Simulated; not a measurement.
```json
{"subject": "NdBe2V2, from a guessed structure to a relaxed one", "lattice_ang": [[0.0, 2.4125, 5.8149], [2.639, 0.0, 5.8149], [2.639, 2.4125, 0.0]], "atoms": [["Nd", 0.0, 0.0, 1.0], ["V", 0.25, 0.25, 0.25], ["V", 0.75, 0.75, 0.75], ["Be", 0.3927, 0.3927, 0.6073], ["Be", 0.6073, 0.6073, 0.3927]], "method": "DFT, PBEsol, plane-wave PAW, default files, scalar-relativistic, ferromagnetic start, cell and ions relaxed at zero pressure (and 1 further level or step)", "program": "unnamed code", "settings_of_one_run": "cutoff 420 eV, 8×8×8 k-mesh, Fermi-Dirac occupations, smearing width 0.05 eV, collinear spin, starting moments 3 2 2 0 0 μB", "cost": "2 runs, 4.2 min in all on 4 threads of AMD EPYC 7R43, shared host (the runs of this entry)", "notes": "In doubt: a part-filled 4f shell, where there is one, can sit in one of many states, so energies may not be the lowest and differences between runs may mislead; derivatives with an open 4f shell can jump between states, which bears on forces and vibrations. The run is spin-polarised, with a total moment of 3.21 μB a cell (absolute 3.47). The program’s warnings: given moment on shells and seeded moment not kept. The f shell may be open and has no Hubbard U, so its place in energy and the volume are uncertain. Bands cross the Fermi level, so it is a metal or semimetal at this level. Spin-orbit coupling is left out, which can matter for elements this heavy.", "results": {"space_group_relaxed": "Fmmm", "conventional_cell": "a = 4.825, b = 5.278, c = 11.630 Å; α = 90.0°, β = 90.0°, γ = 90.0°", "volume_per_atom": "14.81 Å³ (guess 14.62)", "total_moment": "3.21 μB in the cell of 5 atoms"}}
```

[Logs are printed without paths, hosts, clocks, repeated set-up lines and the standing remarks that a program may print on its own settings, such as how far it seeks lower states.]

[Hosts, paths, dates, database ids (printed as entryN), source tags and the programs' standing remarks are cut or masked in the printed files.]
